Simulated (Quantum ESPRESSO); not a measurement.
# Complex bands of SrTiO3 (cubic perovskite type) under compression and tension, part 2 of 5

How does squeezing or stretching SrTiO3 (cubic perovskite type) change its quality as a tunnel barrier?

Quantum ESPRESSO 7.5; plane-wave DFT, PBE, GBRV ultrasoft pseudopotentials.

So far: The starting structure; SCF with pw.x, a = 3.704 Å.

## (3) Complex band structure, a = 3.704 Å

Level of this step: complex band structure by pwcond; plane-wave DFT, PBE, GBRV ultrasoft pseudopotentials (Quantum ESPRESSO).

ikind = 0 solves one period of the crystal for all kz, real and complex, at each energy and k across. ewind and epsproj trim the two-dimensional plane-wave basis; nz1 sets the subslabs.

The input, a0.cbs.in:

```
&inputcond
  outdir = './out'
  prefixl = 'a0.scf'
  band_file = 'a0.cbs'
  ikind = 0
  ewind = 4.0
  epsproj = 1e-05
  nz1 = 7
  energy0 = 4.5
  denergy = -0.1
/
3
  0.00000000 0.00000000 1.00000000
  0.50000000 0.00000000 1.00000000
  0.50000000 0.50000000 1.00000000
56
```

Run with:

```bash
> OMP_NUM_THREADS=1 mpirun -n 4 pwcond.x -in a0.cbs.in > a0.cbs.out
```

Log:

```text
[banner, memory and clock lines left out]
Program PWCOND v.7.5 starts

          URL

     ./out/a0.scf.save/

     IMPORTANT: XC functional enforced from input :
     Exchange-correlation= PBE
                           (   1   4   3   4   0   0   0)
     Any further DFT definition will be discarded
     Please, verify this is what you really want

     Check: negative core charge=   -0.000006

     negative rho (up, down):  6.750E-02 0.000E+00
     Reading collected, re-writing distributed wavefunctions

===== INPUT FILE containing the left lead =====

     GEOMETRY:

     lattice parameter (alat)  =       6.9995  a.u.
     the volume                =     342.9332 (a.u.)^3
     the cross section         =      48.9936 (a.u.)^2
     l of the unit cell        =       1.0000 (alat)
     number of atoms/cell      =            5
     number of atomic types    =            3

     crystal axes: (cart. coord. in units of alat)
               a(1) = (  1.0000  0.0000  0.0000 )
               a(2) = (  0.0000  1.0000  0.0000 )
               a(3) = (  0.0000  0.0000  1.0000 )

   Cartesian axes

     site n.     atom                  positions (alat units)
          1        Sr     tau(  1)=(  0.0000  0.0000  1.0000  )
          2        O      tau(  2)=(  0.5000  0.5000  1.0000  )
          3        Ti     tau(  3)=(  0.5000  0.5000  0.5000  )
          4        O      tau(  4)=(  0.5000  0.0000  0.5000  )
          5        O      tau(  5)=(  0.0000  0.5000  0.5000  )

     nr1s                      =           30
     nr2s                      =           30
     nr3s                      =           30
     nr1sx                     =           30
     nr2sx                     =           30
     nr3sx                     =           30
     nr1                       =           32
     nr2                       =           32
     nr3                       =           32
     nr1x                      =           32
     nr2x                      =           32
     nr3x                      =           32

 _______________________________
  Radii of nonlocal spheres:

     type       ibeta     ang. mom.          radius (alat units)
       Sr         1         0                    0.2432
       Sr         2         0                    0.2432
       Sr         3         1                    0.2432
       Sr         4         1                    0.2432
       Sr         5         2                    0.2432
       Sr         6         2                    0.2432
       O          1         0                    0.1790
       O          2         0                    0.1790
       O          3         1                    0.1790
       O          4         1                    0.1790
       O          5         2                    0.1790
       Ti         1         0                    0.2613
       Ti         2         0                    0.2613
       Ti         3         1                    0.2613
       Ti         4         1                    0.2613
       Ti         5         2                    0.2613
       Ti         6         2                    0.2613
----- General information -----

----- Complex band structure calculation -----

     nrx                       =           30
     nry                       =           30
     nz1                       =            7

     energy0               =         4.5E+00
     denergy               =        -1.0E-01
     nenergy               =         56
     ecut2d                =         4.0E+01
     ewind                 =         4.0E+00
     epsproj               =         1.0E-05

     number of k_|| points=    3
                       cryst. coord.
        k(    1) = (   0.0000000   0.0000000), wk =   0.3333333
        k(    2) = (   0.5000000   0.0000000), wk =   0.3333333
        k(    3) = (   0.5000000   0.5000000), wk =   0.3333333
----- Information about left lead -----

     nocros                   =           31
     noins                    =           44
     norb                     =          106
     norbf                    =          106
     nrz                      =           30

      iorb      type   ibeta   ang. mom.   m       position (alat)
        1        1       1        0        1   taunew(   1)=(  0.0000  0.0000  0.0000)
        2        1       2        0        1   taunew(   2)=(  0.0000  0.0000  0.0000)
        3        1       3        1        1   taunew(   3)=(  0.0000  0.0000  0.0000)
        4        1       3        1        2   taunew(   4)=(  0.0000  0.0000  0.0000)
        5        1       3        1        3   taunew(   5)=(  0.0000  0.0000  0.0000)
        6        1       4        1        1   taunew(   6)=(  0.0000  0.0000  0.0000)
        7        1       4        1        2   taunew(   7)=(  0.0000  0.0000  0.0000)
        8        1       4        1        3   taunew(   8)=(  0.0000  0.0000  0.0000)
        9        1       5        2        1   taunew(   9)=(  0.0000  0.0000  0.0000)
       10        1       5        2        2   taunew(  10)=(  0.0000  0.0000  0.0000)
       11        1       5        2        3   taunew(  11)=(  0.0000  0.0000  0.0000)
       12        1       5        2        4   taunew(  12)=(  0.0000  0.0000  0.0000)
       13        1       5        2        5   taunew(  13)=(  0.0000  0.0000  0.0000)
       14        1       6        2        1   taunew(  14)=(  0.0000  0.0000  0.0000)
       15        1       6        2        2   taunew(  15)=(  0.0000  0.0000  0.0000)
       16        1       6        2        3   taunew(  16)=(  0.0000  0.0000  0.0000)
       17        1       6        2        4   taunew(  17)=(  0.0000  0.0000  0.0000)
       18        1       6        2        5   taunew(  18)=(  0.0000  0.0000  0.0000)
       19        2       1        0        1   taunew(  19)=(  0.5000  0.5000  0.0000)
       20        2       2        0        1   taunew(  20)=(  0.5000  0.5000  0.0000)
       21        2       3        1        1   taunew(  21)=(  0.5000  0.5000  0.0000)
       22        2       3        1        2   taunew(  22)=(  0.5000  0.5000  0.0000)
       23        2       3        1        3   taunew(  23)=(  0.5000  0.5000  0.0000)
       24        2       4        1        1   taunew(  24)=(  0.5000  0.5000  0.0000)
       25        2       4        1        2   taunew(  25)=(  0.5000  0.5000  0.0000)
       26        2       4        1        3   taunew(  26)=(  0.5000  0.5000  0.0000)
       27        2       5        2        1   taunew(  27)=(  0.5000  0.5000  0.0000)
       28        2       5        2        2   taunew(  28)=(  0.5000  0.5000  0.0000)
       29        2       5        2        3   taunew(  29)=(  0.5000  0.5000  0.0000)
[...]
37        3       4        1        1   taunew(  37)=(  0.5000  0.5000  0.5000)
       38        3       4        1        2   taunew(  38)=(  0.5000  0.5000  0.5000)
       39        3       4        1        3   taunew(  39)=(  0.5000  0.5000  0.5000)
       40        3       5        2        1   taunew(  40)=(  0.5000  0.5000  0.5000)
       41        3       5        2        2   taunew(  41)=(  0.5000  0.5000  0.5000)
       42        3       5        2        3   taunew(  42)=(  0.5000  0.5000  0.5000)
       43        3       5        2        4   taunew(  43)=(  0.5000  0.5000  0.5000)
       44        3       5        2        5   taunew(  44)=(  0.5000  0.5000  0.5000)
       45        3       6        2        1   taunew(  45)=(  0.5000  0.5000  0.5000)
       46        3       6        2        2   taunew(  46)=(  0.5000  0.5000  0.5000)
       47        3       6        2        3   taunew(  47)=(  0.5000  0.5000  0.5000)
       48        3       6        2        4   taunew(  48)=(  0.5000  0.5000  0.5000)
       49        3       6        2        5   taunew(  49)=(  0.5000  0.5000  0.5000)
       50        2       1        0        1   taunew(  50)=(  0.5000  0.0000  0.5000)
       51        2       2        0        1   taunew(  51)=(  0.5000  0.0000  0.5000)
       52        2       3        1        1   taunew(  52)=(  0.5000  0.0000  0.5000)
       53        2       3        1        2   taunew(  53)=(  0.5000  0.0000  0.5000)
       54        2       3        1        3   taunew(  54)=(  0.5000  0.0000  0.5000)
       55        2       4        1        1   taunew(  55)=(  0.5000  0.0000  0.5000)
       56        2       4        1        2   taunew(  56)=(  0.5000  0.0000  0.5000)
       57        2       4        1        3   taunew(  57)=(  0.5000  0.0000  0.5000)
       58        2       5        2        1   taunew(  58)=(  0.5000  0.0000  0.5000)
       59        2       5        2        2   taunew(  59)=(  0.5000  0.0000  0.5000)
       60        2       5        2        3   taunew(  60)=(  0.5000  0.0000  0.5000)
       61        2       5        2        4   taunew(  61)=(  0.5000  0.0000  0.5000)
       62        2       5        2        5   taunew(  62)=(  0.5000  0.0000  0.5000)
       63        2       1        0        1   taunew(  63)=(  0.0000  0.5000  0.5000)
       64        2       2        0        1   taunew(  64)=(  0.0000  0.5000  0.5000)
       65        2       3        1        1   taunew(  65)=(  0.0000  0.5000  0.5000)
       66        2       3        1        2   taunew(  66)=(  0.0000  0.5000  0.5000)
       67        2       3        1        3   taunew(  67)=(  0.0000  0.5000  0.5000)
       68        2       4        1        1   taunew(  68)=(  0.0000  0.5000  0.5000)
       69        2       4        1        2   taunew(  69)=(  0.0000  0.5000  0.5000)
       70        2       4        1        3   taunew(  70)=(  0.0000  0.5000  0.5000)
       71        2       5        2        1   taunew(  71)=(  0.0000  0.5000  0.5000)
       72        2       5        2        2   taunew(  72)=(  0.0000  0.5000  0.5000)
       73        2       5        2        3   taunew(  73)=(  0.0000  0.5000  0.5000)
       74        2       5        2        4   taunew(  74)=(  0.0000  0.5000  0.5000)
       75        2       5        2        5   taunew(  75)=(  0.0000  0.5000  0.5000)
       76        1       1        0        1   taunew(  76)=(  0.0000  0.0000  1.0000)
       77        1       2        0        1   taunew(  77)=(  0.0000  0.0000  1.0000)
       78        1       3        1        1   taunew(  78)=(  0.0000  0.0000  1.0000)
       79        1       3        1        2   taunew(  79)=(  0.0000  0.0000  1.0000)
       80        1       3        1        3   taunew(  80)=(  0.0000  0.0000  1.0000)
       81        1       4        1        1   taunew(  81)=(  0.0000  0.0000  1.0000)
       82        1       4        1        2   taunew(  82)=(  0.0000  0.0000  1.0000)
       83        1       4        1        3   taunew(  83)=(  0.0000  0.0000  1.0000)
       84        1       5        2        1   taunew(  84)=(  0.0000  0.0000  1.0000)
       85        1       5        2        2   taunew(  85)=(  0.0000  0.0000  1.0000)
       86        1       5        2        3   taunew(  86)=(  0.0000  0.0000  1.0000)
       87        1       5        2        4   taunew(  87)=(  0.0000  0.0000  1.0000)
       88        1       5        2        5   taunew(  88)=(  0.0000  0.0000  1.0000)
       89        1       6        2        1   taunew(  89)=(  0.0000  0.0000  1.0000)
       90        1       6        2        2   taunew(  90)=(  0.0000  0.0000  1.0000)
       91        1       6        2        3   taunew(  91)=(  0.0000  0.0000  1.0000)
       92        1       6        2        4   taunew(  92)=(  0.0000  0.0000  1.0000)
       93        1       6        2        5   taunew(  93)=(  0.0000  0.0000  1.0000)
       94        2       1        0        1   taunew(  94)=(  0.5000  0.5000  1.0000)
       95        2       2        0        1   taunew(  95)=(  0.5000  0.5000  1.0000)
       96        2       3        1        1   taunew(  96)=(  0.5000  0.5000  1.0000)
       97        2       3        1        2   taunew(  97)=(  0.5000  0.5000  1.0000)
       98        2       3        1        3   taunew(  98)=(  0.5000  0.5000  1.0000)
       99        2       4        1        1   taunew(  99)=(  0.5000  0.5000  1.0000)
      100        2       4        1        2   taunew( 100)=(  0.5000  0.5000  1.0000)
      101        2       4        1        3   taunew( 101)=(  0.5000  0.5000  1.0000)
      102        2       5        2        1   taunew( 102)=(  0.5000  0.5000  1.0000)
      103        2       5        2        2   taunew( 103)=(  0.5000  0.5000  1.0000)
      104        2       5        2        3   taunew( 104)=(  0.5000  0.5000  1.0000)
      105        2       5        2        4   taunew( 105)=(  0.5000  0.5000  1.0000)
      106        2       5        2        5   taunew( 106)=(  0.5000  0.5000  1.0000)
 ngper, shell number =          149          24
 ngper, n2d =          149         122
---  E-Ef =    4.5000000  k =    0.0000000   0.0000000
---  ie =          1  ik =          1
 Nchannels of the left tip =            2
 Right moving states:
   k1(2pi/a)   k2(2pi/a)   E-Ef (eV)
   0.4053915  -0.0000000   4.5000000
   0.4053915  -0.0000000   4.5000000
 Left moving states:
   k1(2pi/a)   k2(2pi/a)   E-Ef (eV)
  -0.4053915   0.0000000   4.5000000
  -0.4053915   0.0000000   4.5000000

---  E-Ef =    4.4000000  k =    0.0000000   0.0000000
---  ie =          2  ik =          1
 Nchannels of the left tip =            2
 Right moving states:
   k1(2pi/a)   k2(2pi/a)   E-Ef (eV)
   0.3826499  -0.0000000   4.4000000
   0.3826499  -0.0000000   4.4000000
 Left moving states:
   k1(2pi/a)   k2(2pi/a)   E-Ef (eV)
  -0.3826499  -0.0000000   4.4000000
  -0.3826499  -0.0000000   4.4000000
[... further energies and points left out ...]
---  E-Ef =   -0.9000000  k =    0.5000000   0.5000000
---  ie =         55  ik =          3
 Nchannels of the left tip =            2
 Right moving states:
   k1(2pi/a)   k2(2pi/a)   E-Ef (eV)
   0.2293743  -0.0000000  -0.9000000
   0.2293743  -0.0000000  -0.9000000
 Left moving states:
   k1(2pi/a)   k2(2pi/a)   E-Ef (eV)
  -0.2293743  -0.0000000  -0.9000000
  -0.2293743  -0.0000000  -0.9000000

---  E-Ef =   -1.0000000  k =    0.5000000   0.5000000
---  ie =         56  ik =          3
 Nchannels of the left tip =            2
 Right moving states:
   k1(2pi/a)   k2(2pi/a)   E-Ef (eV)
   0.2100198  -0.0000000  -1.0000000
   0.2100198  -0.0000000  -1.0000000
 Left moving states:
   k1(2pi/a)   k2(2pi/a)   E-Ef (eV)
  -0.2100198  -0.0000000  -1.0000000
  -0.2100198  -0.0000000  -1.0000000

Note: The following floating-point exceptions are signalling: IEEE_UNDERFLOW_FLAG IEEE_DENORMAL
Note: The following floating-point exceptions are signalling: IEEE_UNDERFLOW_FLAG IEEE_DENORMAL
Note: The following floating-point exceptions are signalling: IEEE_UNDERFLOW_FLAG IEEE_DENORMAL
Note: The following floating-point exceptions are signalling: IEEE_UNDERFLOW_FLAG IEEE_DENORMAL
```

The job ended after 2.6 min (4 MPI ranks of Intel Xeon at 2.70GHz, shared host; peak memory 0.3 GiB).

Numbers from this step:

| Property | Result |
| --- | --- |
| peak of the smallest κ at the zone centre | 0.25 Å⁻¹ |
| energy of the peak at the zone centre | 1.1 eV |
| peak of the smallest κ at (1/2, 0) | 0.291 Å⁻¹ |

K across = (0, 0) in the cell's reciprocal vectors; values within 0.0025 1/Å of each other count once, columns are sorted by size at each energy, a dash where no further value was kept. Im kz of the slowest decaying states against energy, zero at the highest filled level of the SCF mesh:

```csv
energy (eV),decay 1 (Å⁻¹),decay 2 (Å⁻¹),decay 3 (Å⁻¹)
-1.00,0.256,0.295,0.49
-0.80,0.301,0.339,0.451
-0.60,0.345,0.372,0.521
-0.40,0.396,0.399,0.534
-0.20,0.016,0.42,0.456
-0.10,0.082,0.153,0.428
0.00,0.114,0.199,0.436
0.10,0.137,0.225,0.444
0.30,0.172,0.251,0.456
0.50,0.198,0.262,0.465
0.70,0.219,0.264,0.473
0.90,0.236,0.26,0.478
1.10,0.25,0.482,0.585
1.30,0.236,0.261,0.484
1.50,0.215,0.271,0.485
1.70,0.186,0.278,0.484
1.80,0.168,0.281,0.483
2.00,0.116,0.287,0.417
2.20,0.291,0.477,0.584
2.40,0.293,0.471,0.58
2.60,0.294,0.391,0.465
2.80,0.294,0.457,0.518
3.00,0.293,0.447,0.556
3.20,0.29,0.436,0.541
3.40,0.286,0.424,0.524
3.60,0.281,0.41,0.503
3.70,0.277,0.402,0.492
3.90,0.269,0.385,0.469
4.10,0.259,0.365,0.443
4.30,0.245,0.342,0.415
4.50,0.229,0.315,0.384
```

K across = (1/2, 0) in the cell's reciprocal vectors; values within 0.0025 1/Å of each other count once, columns are sorted by size at each energy, a dash where no further value was kept. Im kz of the slowest decaying states against energy, zero at the highest filled level of the SCF mesh:

```csv
energy (eV),decay 1 (Å⁻¹),decay 2 (Å⁻¹),decay 3 (Å⁻¹)
-1.00,0.429,0.557,0.585
-0.80,0.476,0.602,0.96
-0.60,0.055,0.071,0.517
-0.40,0.133,0.185,0.552
-0.20,0.175,0.235,0.584
-0.10,0.067,0.191,0.252
0.00,0.191,0.205,0.265
0.10,0.217,0.267,0.276
0.30,0.238,0.29,0.398
0.50,0.255,0.298,0.572
0.70,0.27,0.3,0.585
0.90,0.282,0.298,0.593
1.10,0.291,0.598,0.681
1.30,0.279,0.3,0.601
1.50,0.263,0.307,0.602
1.70,0.241,0.313,0.6
1.80,0.228,0.315,0.599
2.00,0.193,0.319,0.595
2.20,0.144,0.321,0.589
2.40,0.044,0.323,0.581
2.60,0.323,0.572,0.685
2.80,0.323,0.56,0.683
3.00,0.321,0.547,0.68
3.20,0.318,0.531,0.677
3.40,0.314,0.513,0.673
3.60,0.309,0.491,0.67
3.70,0.306,0.479,0.668
3.90,0.299,0.45,0.666
4.10,0.29,0.414,0.665
4.30,0.279,0.367,0.673
4.50,0.265,0.294,0.747
```

K across = (1/2, 1/2) in the cell's reciprocal vectors; values within 0.0025 1/Å of each other count once, columns are sorted by size at each energy, a dash where no further value was kept. Table of Im kz of the slowest decaying states by energy, zero at the highest filled level of the SCF mesh:

```csv
energy (eV),decay 1 (Å⁻¹),decay 2 (Å⁻¹),decay 3 (Å⁻¹)
-1.00,0.181,0.65,1.01
-0.80,0.209,0.664,0.933
-0.60,0.233,0.676,0.838
-0.40,0.252,0.688,0.704
-0.20,0.269,0.463,0.699
-0.10,0.053,0.277,0.704
0.00,0.013,0.284,0.709
0.10,0.136,0.29,0.414
0.30,0.229,0.302,0.647
0.50,0.29,0.313,0.733
0.70,0.322,0.336,0.742
0.90,0.33,0.374,0.75
1.10,0.337,0.405,0.758
1.30,0.343,0.432,0.765
1.50,0.348,0.455,0.773
1.70,0.352,0.475,0.779
1.80,0.354,0.484,0.782
2.00,0.356,0.501,0.788
2.20,0.358,0.515,0.794
2.40,0.36,0.528,0.799
2.60,0.36,0.538,0.804
2.80,0.36,0.548,0.809
3.00,0.359,0.555,0.801
3.20,0.358,0.562,0.755
3.40,0.355,0.567,0.707
3.60,0.352,0.57,0.655
3.70,0.35,0.572,0.627
3.90,0.346,0.567,0.574
4.10,0.341,0.498,0.576
4.30,0.335,0.415,0.577
4.50,0.303,0.328,0.577
```

(Continued in part 3 of 5.)

[Logs are printed without paths, hosts, clocks, repeated set-up lines and the standing remarks that a program may print on its own settings, such as how far it seeks lower states.]

[Hosts, paths, dates, database ids (printed as entryN), source tags and the programs' standing remarks are cut or masked in the printed files.]

[Maps of the electrostatic potential energy from the unnamed code leave out the sawtooth potential of an applied field or a dipole correction, so their vacuum need not be flat; planar profiles and work functions include it.]
